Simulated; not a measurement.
# CsAgMoO4 (built on the sites of a database entry of CsLiMoO4): cost and accuracy of phonon frequencies

Which level is worth its cost for the vibrations of CsAgMoO4 (built on the sites of a database entry of CsLiMoO4)?

Calculated with an electronic-structure code; DFT PBEsol, scalar-relativistic, plane waves, PAW, in the first sound run; inputs show where later runs differ.

Report form: the programs' logs are mostly left out.

The structure was built from a prototype and need not be the compound's stable phase.

### Step 1. Starting point

It takes space group F-43m (No. 216, cubic). The conventional cell has a = 8.490 Å, b = 8.490 Å, c = 8.490 Å, α = 90.00°, β = 90.00°, γ = 90.00°. Nearest to Cs lie 12 O at 3.53 Å. Nearest to Ag lie 4 O at 1.89 Å. Nearest to Mo lie 4 O at 1.78 Å. O has 1 Mo at 1.78 Å and 1 Ag at 1.89 Å and 3 Cs at 3.53 Å nearest. Farther neighbours and most contacts between anions are not listed.

### Step 2. Rough relaxation

A rough relaxation comes first, because large forces or stress need no tight tolerances yet.

Contents of input.yaml:

```yaml
crystal:
  lattice:
    - [0.0, 4.24493, 4.24493]
    - [4.24493, 0.0, 4.24493]
    - [4.24493, 4.24493, 0.0]
  atoms:
    - { symbol: Cs, position: [0.75, 0.75, 0.75] }
    - { symbol: Ag, position: [0.5, 0.5, 0.5] }
    - { symbol: Mo, position: [0.25, 0.25, 0.25] }
    - { symbol: O, position: [0.88636748, 0.37121084, 0.37121084] }
    - { symbol: O, position: [0.37121084, 0.37121084, 0.88636748] }
    - { symbol: O, position: [0.37121084, 0.88636748, 0.37121084] }
    - { symbol: O, position: [0.37121084, 0.37121084, 0.37121084] }
kpoints:
  mp_grid: { grid: [4, 4, 4] }
hamiltonian:
  xc: pbesol
scf:
  occupations: { method: gaussian, width: 0.1 }
output:
  forces: true
  stress: true
  eigenvalues: true
relax:
  adjacent_minimum: "off"
  f_tol: 0.05
  max_steps: 80
  cell: { stress_tol: 0.5 }
```

Started as:

```bash
$ dft run input.yaml --threads 8 --pin off --max-ram 14336MiB --backend cpu --events-out ev --progress --plain --runs-dir out
```

Run time: 12 s. Hardware: 8 threads of Arm Neoverse N1, shared host; peak memory 0.68 GiB; 77 s of CPU time.

The steps of the relaxation:

```tsv
step	energy less that of the first step (eV)	largest force component (eV/Å)	pressure (GPa)	volume (Å³)
1	0.0000	2.5643	12.32	152.98
2	-1.5642	0.9781	3.52	169.90
3	-1.8520	0.1884	1.61	178.58
4	-1.8790	0.2070	-0.60	185.18
5	-1.8846	0.0071	0.03	184.88
6*	-2.0468	0.0152	1.25	184.88
7	-2.0577	0.0057	0.32	188.71
8*	-2.0651	0.0054	0.33	188.71
```

Relaxation steps marked * repeat the geometry before them on a plane-wave basis chosen anew for their cell, so energy and pressure can jump there.

The run keeps the 24 symmetry operations that it works with, so distortions that break them were not tested.

```tsv
conventional cell, symmetrised	before	after	change
a (Å)	8.490	9.105	+7.2 %
b (Å)	8.490	9.105	+7.2 %
c (Å)	8.490	9.105	+7.2 %
volume (Å³/atom)	21.85	26.96	+23.4 %
```

The atoms that moved most (Å, as changes of fractional coordinates times the final cell):

```tsv
atom	dx	dy	dz	length
O7	-0.084	-0.084	-0.084	0.146
O4	-0.084	0.084	0.084	0.146
O5	0.084	0.084	-0.084	0.146
O6	0.084	-0.084	0.084	0.146
```

This step gave:

| Property | Result |
| --- | --- |
| pressure | 0.3328 GPa |
| gap on the k-mesh | 2.856 eV |
| volume per atom | 26.96 Å³ |
| direct gap on mesh | 3.472 eV |

In this step the volume went from 21.85 to 26.96 Å³/atom.

### Step 3. Relaxation

The cell and atoms are relaxed, since residual forces and stress would shift the frequencies.

Contents of input.yaml:

```yaml
crystal:
  lattice:
    - [0.0, 4.5525360289, 4.5525360289]
    - [4.5525360289, 0.0, 4.5525360289]
    - [4.5525360289, 4.5525360289, 0.0]
  atoms:
    - { symbol: Cs, position: [0.75, 0.75, 0.75] }
    - { symbol: Ag, position: [0.5, 0.5, 0.5] }
    - { symbol: Mo, position: [0.25, 0.25, 0.25] }
    - { symbol: O, position: [0.9140692916, 0.3619769028, 0.3619769028] }
    - { symbol: O, position: [0.3619769028, 0.3619769028, 0.9140692916] }
    - { symbol: O, position: [0.3619769028, 0.9140692916, 0.3619769028] }
    - { symbol: O, position: [0.3619769028, 0.3619769028, 0.3619769028] }
kpoints:
  mp_grid: { grid: [4, 4, 4] }
hamiltonian:
  xc: pbesol
scf:
  occupations: { method: gaussian, width: 0.02 }
output:
  forces: true
  stress: true
  eigenvalues: true
relax:
  adjacent_minimum: "off"
  f_tol: 0.005
  max_steps: 80
  cell: { stress_tol: 0.05 }
```

It took 6.3 s on 8 threads; peak memory 0.69 GiB.

The steps of the relaxation:

```tsv
step	energy less that of the first step (eV)	largest force component (eV/Å)	pressure (GPa)	volume (Å³)
1	0.0000	0.0054	0.33	188.71
2	0.0003	0.0106	0.09	189.73
3	0.0010	0.0009	0.00	190.28
4*	-0.0024	0.0010	0.03	190.28
```

Relaxation steps marked * repeat the geometry before them on a plane-wave basis chosen anew for their cell, so energy and pressure can jump there.

Forces are held to the 24 operations that the run works with; a distortion that breaks them can't arise in this run.

```tsv
conventional cell, symmetrised	before	after	change
a (Å)	9.105	9.130	+0.3 %
b (Å)	9.105	9.130	+0.3 %
c (Å)	9.105	9.130	+0.3 %
volume (Å³/atom)	26.96	27.18	+0.8 %
```

This step gave:

```yaml
pressure: 0.03058 GPa
gap_on_the_k_mesh: 2.874 eV
volume_per_atom: 27.18 Å³
direct_gap_on_mesh: 3.491 eV
```

In this step the volume went from 26.96 to 27.18 Å³/atom.

### Step 4. Relaxing to small forces for the phonons

Phonons need a cell at rest on their own settings, so the relaxation is repeated with tight tolerances on forces and stress on the k mesh and occupations of the first response run.

Contents of input.yaml:

```yaml
crystal:
  lattice:
    - [0.0, 4.5651411991, 4.5651411991]
    - [4.5651411991, 0.0, 4.5651411991]
    - [4.5651411991, 4.5651411991, 0.0]
  atoms:
    - { symbol: Cs, position: [0.75, 0.75, 0.75] }
    - { symbol: Ag, position: [0.5, 0.5, 0.5] }
    - { symbol: Mo, position: [0.25, 0.25, 0.25] }
    - { symbol: O, position: [0.9147950652, 0.3617349783, 0.3617349783] }
    - { symbol: O, position: [0.3617349783, 0.3617349783, 0.9147950652] }
    - { symbol: O, position: [0.3617349783, 0.9147950652, 0.3617349783] }
    - { symbol: O, position: [0.3617349783, 0.3617349783, 0.3617349783] }
kpoints:
  mp_grid: { grid: [4, 4, 4] }
hamiltonian:
  xc: pbesol
scf:
  occupations: { method: fixed }
output:
  forces: true
  stress: true
  eigenvalues: true
relax:
  adjacent_minimum: "off"
  f_tol: 0.001
  max_steps: 60
  cell: { stress_tol: 0.01 }
```

Wall time 5 s (8 threads); peak memory 0.68 GiB; 33 s of CPU time.

Little changed from the start: no atom moved by 0.005 Å and no cell edge by 0.1 %.

Numbers from this step:

```
pressure           : 0.009126 GPa
gap on the k-mesh  : 2.875 eV
volume per atom    : 27.20 Å³
direct gap on mesh : 3.492 eV
```

The largest force component left is 0.66 meV/Å and the pressure is 0.009 GPa, within the tolerances set. The cell now holds 27.20 Å³/atom.

### Step 5. Phonons at this level, cutoff 420 eV, level PBEsol, PAW

Phonons at the base level, against which the other rungs are read.

Contents of input.yaml:

```yaml
crystal:
  lattice:
    - [0.0, 4.5658373152, 4.5658373152]
    - [4.5658373152, 0.0, 4.5658373152]
    - [4.5658373152, 4.5658373152, 0.0]
  atoms:
    - { symbol: Cs, position: [0.75, 0.75, 0.75] }
    - { symbol: Ag, position: [0.5, 0.5, 0.5] }
    - { symbol: Mo, position: [0.25, 0.25, 0.25] }
    - { symbol: O, position: [0.9148221686, 0.3617259438, 0.3617259438] }
    - { symbol: O, position: [0.3617259438, 0.3617259438, 0.9148221686] }
    - { symbol: O, position: [0.3617259438, 0.9148221686, 0.3617259438] }
    - { symbol: O, position: [0.3617259438, 0.3617259438, 0.3617259438] }
kpoints:
  mp_grid: { grid: [4, 4, 4] }
hamiltonian:
  xc: pbesol
scf:
  occupations: { method: fixed }
output:
  eigenvalues: true
phonons:
  method: dfpt
  dielectric: true
  rigid_motions: translations
  raman: true
```

Elapsed: 3.9 min, on 8 threads; peak memory 2.9 GiB.

This step gave:

- sum-rule residual before enforcement: 1.00e-4 eV/Å²
- miss of the charge sum rule: 6.41e-6 e
- point group: -43m
- highest optical mode at the zone centre (no LO-TO term): 921.4 cm⁻¹
- lowest optical zone-centre mode: -102.0 cm⁻¹
- mean high-frequency dielectric constant: 2.937
- largest Born charge (third of the trace): 3.562 e
- top of the zone-centre spectrum with the field: 921.4 cm⁻¹

Without the LO-TO term. Patterns of degenerate modes are one choice out of their space. The modes at Γ (shares of kinetic energy by element, %) (negative means imaginary):

```tsv
mode	frequency (cm⁻¹)	symmetry	Cs %	Ag %	Mo %	O %
1	-102.0	T1	0	0	0	100
2	-102.0	T1	0	0	0	100
3	-102.0	T1	0	0	0	100
4	-28.0	T2	66	10	13	11
5	-28.0	T2	66	10	13	11
6	-28.0	T2	66	10	13	11
7	0.0	acoustic	33	27	24	16
8	0.0	acoustic	33	27	24	16
9	0.0	acoustic	33	27	24	16
10	116.5	T2	0	61	15	24
11	116.5	T2	0	61	15	24
12	116.5	T2	0	61	15	24
13	268.3	E	0	0	0	100
14	268.3	E	0	0	0	100
15	312.5	T2	0	2	30	68
16	312.5	T2	0	2	30	68
17	312.5	T2	0	2	30	68
18	849.5	T2	0	0	19	81
19	849.5	T2	0	0	19	81
20	849.5	T2	0	0	19	81
21	921.4	A1	0	0	0	100
```

Displacements in mode 3 (-102.0 cm⁻¹), the largest set to 1:
```
Cs1  0.00  0.00  0.00
Ag2  0.00  0.00  0.00
Mo3  0.00  0.00  0.00
O4  -0.25  0.17 -0.41
O5  -0.59 -0.17 -0.75
O6   0.59  1.00  0.41
O7   0.25 -1.00  0.75
```

Displacements in mode 11 (116.5 cm⁻¹), the largest set to 1:
```
Cs1  0.01 -0.01 -0.06
Ag2 -0.22  0.21  1.00
Mo3  0.12 -0.11 -0.52
O4  -0.04  0.05 -0.71
O5   0.04 -0.37 -0.78
O6   0.31 -0.30 -0.85
O7   0.38 -0.03 -0.78
```

Optical modes at the zone centre, without and with the macroscopic field of the longitudinal modes; each column is sorted by frequency, so a row need not hold one and the same mode. Modes with and without the field, by row:

```tsv
rank among optical modes	no field (cm⁻¹)	q along (1, 0, 0) (cm⁻¹)
1	-102	-102
2	-102	-102
3	-102	-102
4	-28	-28
5	-28	-28
6	-28	27.7
7	116.5	116.5
8	116.5	116.5
9	116.5	129.9
10	268.3	268.3
11	268.3	268.3
12	312.5	312.5
13	312.5	312.5
14	312.5	313.1
15	849.5	849.5
16	849.5	849.5
17	849.5	906.3
18	921.4	921.4
```

High-frequency dielectric tensor:

```
2.94 0.00 0.00
0.00 2.94 0.00
0.00 0.00 2.94
```

Born charge (rows field, columns displacement) (e), principal values of the symmetric part by kind of site:

```tsv
atom	atoms with these values	low	middle	high	mean
Cs1	1	1.32	1.32	1.32	1.32
Ag2	1	1.16	1.16	1.16	1.16
Mo3	1	3.56	3.56	3.56	3.56
O4	4	-3.44	-0.54	-0.54	-1.51
```

In full for Mo3:

```
3.56 0.00 0.00
0.00 3.56 0.00
0.00 0.00 3.56
```

Transverse modes; imaginary modes are left out. Infrared lines, with heights relative to the strongest:

```tsv
position (cm⁻¹)	label	relative intensity
116	T2	3.4
268	E	0.0
312	T2	0.4
850	T2	100
921	A1	0.0
```

Activity x (w_L - w)^4 (n + 1)/w, 532 nm, 300 K; imaginary modes are left out; modes without the macroscopic field alone. Raman lines, with heights relative to the strongest:

```tsv
position (cm⁻¹)	label	relative intensity
116	T2	43
268	E	13
312	T2	1.9
850	T2	31
921	A1	100
```

Acoustic zeros apart, the lowest mode solved is imaginary, 102.0i cm⁻¹, so the energy falls along it.

### Step 6. Relaxation at the next level, cutoff 420 eV, level LDA, PAW

LDA is the simplest rung. It overbinds, so a smaller cell is to be expected. The cell is relaxed at this level first, starting from the base cell; the level goes from PBEsol, PAW to LDA, PAW.

This step: DFT LDA, scalar-relativistic, plane waves, PAW.

Edit input.yaml of step 5 so:

```diff
@@ -16,3 +16,3 @@
 hamiltonian:
-  xc: pbesol
+  xc: lda
 scf:
@@ -20,7 +20,9 @@
 output:
+  forces: true
+  stress: true
   eigenvalues: true
-phonons:
-  method: dfpt
-  dielectric: true
-  rigid_motions: translations
-  raman: true
+relax:
+  adjacent_minimum: "off"
+  f_tol: 0.001
+  max_steps: 60
+  cell: { stress_tol: 0.01 }
```

Elapsed: 12 s, on 8 threads; peak memory 0.66 GiB; 79 s of CPU time.

The steps of the relaxation:

```tsv
step	energy less that of the first step (eV)	largest force component (eV/Å)	pressure (GPa)	volume (Å³)
1	0.0000	0.0579	-2.03	190.37
2	-0.0593	0.0467	-0.50	184.55
3	-0.0705	0.0167	0.04	181.77
4	-0.0699	0.0010	0.00	182.09
5	-0.0699	0.0001	0.00	182.08
6*	-0.0555	0.0006	-0.14	182.08
7	-0.0568	0.0002	0.00	181.56
8*	-0.0556	0.0002	0.00	181.56
```

Relaxation steps marked * repeat the geometry before them on a plane-wave basis chosen anew for their cell, so energy and pressure can jump there.

The run keeps the 24 symmetry operations that it works with, so distortions that break them were not tested.

```tsv
conventional cell, symmetrised	before	after	change
a (Å)	9.132	8.989	-1.6 %
b (Å)	9.132	8.989	-1.6 %
c (Å)	9.132	8.989	-1.6 %
volume (Å³/atom)	27.20	25.94	-4.6 %
```

The atoms that moved most (Å, as changes of fractional coordinates times the final cell):

```tsv
atom	dx	dy	dz	length
O4	0.010	-0.010	-0.010	0.018
O5	-0.010	-0.010	0.010	0.018
O6	-0.010	0.010	-0.010	0.018
O7	0.010	0.010	0.010	0.018
```

Numbers from this step:

- pressure: -0.003687 GPa
- gap on the k-mesh: 2.586 eV
- volume per atom: 25.94 Å³
- direct gap on mesh: 3.370 eV

The volume is 25.94 Å³/atom, -4.6 % against the base level.

The cell shrank by 4.6 % in volume. First to last step the energy falls by 0.056 eV, across changes of basis; the largest move, 0.018 Å, is that of O4 and 3 other atoms alike.

### Step 7. Phonons at this level, cutoff 420 eV, level LDA, PAW

Phonons at this level's own cell.

Contents of input.yaml:

```yaml
crystal:
  lattice:
    - [0.0, 4.4943452493, 4.4943452493]
    - [4.4943452493, 0.0, 4.4943452493]
    - [4.4943452493, 4.4943452493, 0.0]
  atoms:
    - { symbol: Cs, position: [0.75, 0.75, 0.75] }
    - { symbol: Ag, position: [0.5, 0.5, 0.5] }
    - { symbol: Mo, position: [0.25, 0.25, 0.25] }
    - { symbol: O, position: [0.9113380462, 0.3628873179, 0.3628873179] }
    - { symbol: O, position: [0.3628873179, 0.3628873179, 0.9113380462] }
    - { symbol: O, position: [0.3628873179, 0.9113380462, 0.3628873179] }
    - { symbol: O, position: [0.3628873179, 0.3628873179, 0.3628873179] }
kpoints:
  mp_grid: { grid: [4, 4, 4] }
hamiltonian:
  xc: lda
scf:
  occupations: { method: fixed }
output:
  eigenvalues: true
phonons:
  method: dfpt
  dielectric: true
  rigid_motions: translations
  raman: true
```

Elapsed: 3.7 min, on 8 threads; peak memory 2.7 GiB; 26 min of CPU time.

The highest optical mode at the zone centre (no LO-TO term) is 946.4 cm⁻¹, +25.0 cm⁻¹ against the base run, at a volume -4.6 % from the base. Acoustic zeros apart, the lowest mode solved is imaginary, 115.5i cm⁻¹, so the energy falls along it.

### Step 8. Relaxation at the next level, cutoff 420 eV, level PBE, PAW

PBE is the common GGA; it tends to give cells a little large. The cell is relaxed at this level first, starting from the base cell; the level goes from PBEsol, PAW to PBE, PAW.

This step: DFT PBE, scalar-relativistic, plane waves, PAW.

Contents of input.yaml:

```yaml
crystal:
  lattice:
    - [0.0, 4.5658373152, 4.5658373152]
    - [4.5658373152, 0.0, 4.5658373152]
    - [4.5658373152, 4.5658373152, 0.0]
  atoms:
    - { symbol: Cs, position: [0.75, 0.75, 0.75] }
    - { symbol: Ag, position: [0.5, 0.5, 0.5] }
    - { symbol: Mo, position: [0.25, 0.25, 0.25] }
    - { symbol: O, position: [0.9148221686, 0.3617259438, 0.3617259438] }
    - { symbol: O, position: [0.3617259438, 0.3617259438, 0.9148221686] }
    - { symbol: O, position: [0.3617259438, 0.9148221686, 0.3617259438] }
    - { symbol: O, position: [0.3617259438, 0.3617259438, 0.3617259438] }
kpoints:
  mp_grid: { grid: [4, 4, 4] }
hamiltonian:
  xc: pbe
scf:
  occupations: { method: fixed }
output:
  forces: true
  stress: true
  eigenvalues: true
relax:
  adjacent_minimum: "off"
  f_tol: 0.001
  max_steps: 60
  cell: { stress_tol: 0.01 }
```

It took 13 s on 8 threads; peak memory 0.71 GiB.

Step by step:

```tsv
step	energy less that of the first step (eV)	largest force component (eV/Å)	pressure (GPa)	volume (Å³)
1	0.0000	0.0736	2.08	190.37
2	-0.0369	0.0373	0.51	196.34
3	-0.0384	0.0013	0.06	199.30
4	-0.0380	0.0004	0.00	199.59
5*	-0.0565	0.0001	0.15	199.59
6	-0.0555	0.0002	0.02	200.45
7	-0.0554	0.0001	0.00	200.54
8*	-0.0570	0.0001	0.01	200.54
```

Relaxation steps marked * repeat the geometry before them on a plane-wave basis chosen anew for their cell, so energy and pressure can jump there.

Forces are held to the 24 operations that the run works with; a distortion that breaks them can't arise in this run.

```tsv
conventional cell, symmetrised	before	after	change
a (Å)	9.132	9.292	+1.8 %
b (Å)	9.132	9.292	+1.8 %
c (Å)	9.132	9.292	+1.8 %
volume (Å³/atom)	27.20	28.65	+5.3 %
```

The atoms that moved most (Å, as changes of fractional coordinates times the final cell):

```tsv
atom	dx	dy	dz	length
O4	-0.012	0.012	0.012	0.021
O5	0.012	0.012	-0.012	0.021
O6	0.012	-0.012	0.012	0.021
O7	-0.012	-0.012	-0.012	0.021
```

The volume is 28.65 Å³/atom, +5.3 % against the base level.

### Step 9. Phonons at this level, cutoff 420 eV, level PBE, PAW

Contents of input.yaml:

```yaml
crystal:
  lattice:
    - [0.0, 4.6457905759, 4.6457905759]
    - [4.6457905759, 0.0, 4.6457905759]
    - [4.6457905759, 4.6457905759, 0.0]
  atoms:
    - { symbol: Cs, position: [0.75, 0.75, 0.75] }
    - { symbol: Ag, position: [0.5, 0.5, 0.5] }
    - { symbol: Mo, position: [0.25, 0.25, 0.25] }
    - { symbol: O, position: [0.9186729662, 0.3604423446, 0.3604423446] }
    - { symbol: O, position: [0.3604423446, 0.3604423446, 0.9186729662] }
    - { symbol: O, position: [0.3604423446, 0.9186729662, 0.3604423446] }
    - { symbol: O, position: [0.3604423446, 0.3604423446, 0.3604423446] }
kpoints:
  mp_grid: { grid: [4, 4, 4] }
hamiltonian:
  xc: pbe
scf:
  occupations: { method: fixed }
output:
  eigenvalues: true
phonons:
  method: dfpt
  dielectric: true
  rigid_motions: translations
  raman: true
```

Run time: 3.9 min. Hardware: 8 threads; peak memory 2.9 GiB; 28 min of CPU time.

Without the LO-TO term. Patterns of degenerate modes are one choice out of their space. The modes at Γ (shares of kinetic energy by element, %) (negative means imaginary):

```tsv
mode	frequency (cm⁻¹)	symmetry	Cs %	Ag %	Mo %	O %
1	-95.1	T1	0	0	0	100
2	-95.1	T1	0	0	0	100
3	-95.1	T1	0	0	0	100
4	-20.6	T2	66	10	13	11
5	-20.6	T2	66	10	13	11
6	-20.6	T2	66	10	13	11
7	0.0	acoustic	33	27	24	16
8	0.0	acoustic	33	27	24	16
9	0.0	acoustic	33	27	24	16
10	105.2	T2	0	62	16	22
11	105.2	T2	0	62	16	21
12	105.2	T2	0	62	16	22
13	269.6	E	0	0	0	100
14	269.6	E	0	0	0	100
15	308.7	T2	0	1	28	71
16	308.7	T2	0	1	28	71
17	308.7	T2	0	1	28	71
18	821.6	T2	0	0	19	81
19	821.6	T2	0	0	19	81
20	821.6	T2	0	0	19	81
21	897.7	A1	0	0	0	100
```

The highest optical mode at the zone centre (no LO-TO term) is 897.7 cm⁻¹, -23.8 cm⁻¹ against the base run, at a volume +5.3 % from the base. Acoustic zeros apart, the lowest mode solved is imaginary, 95.1i cm⁻¹, so the energy falls along it.

[end of part 1 of 2]

[Logs are printed without paths, hosts, clocks, repeated set-up lines and the standing remarks that a program may print on its own settings, such as how far it seeks lower states.]

[Hosts, paths, dates, database ids (printed as entryN), source tags and the programs' standing remarks are cut or masked in the printed files.]
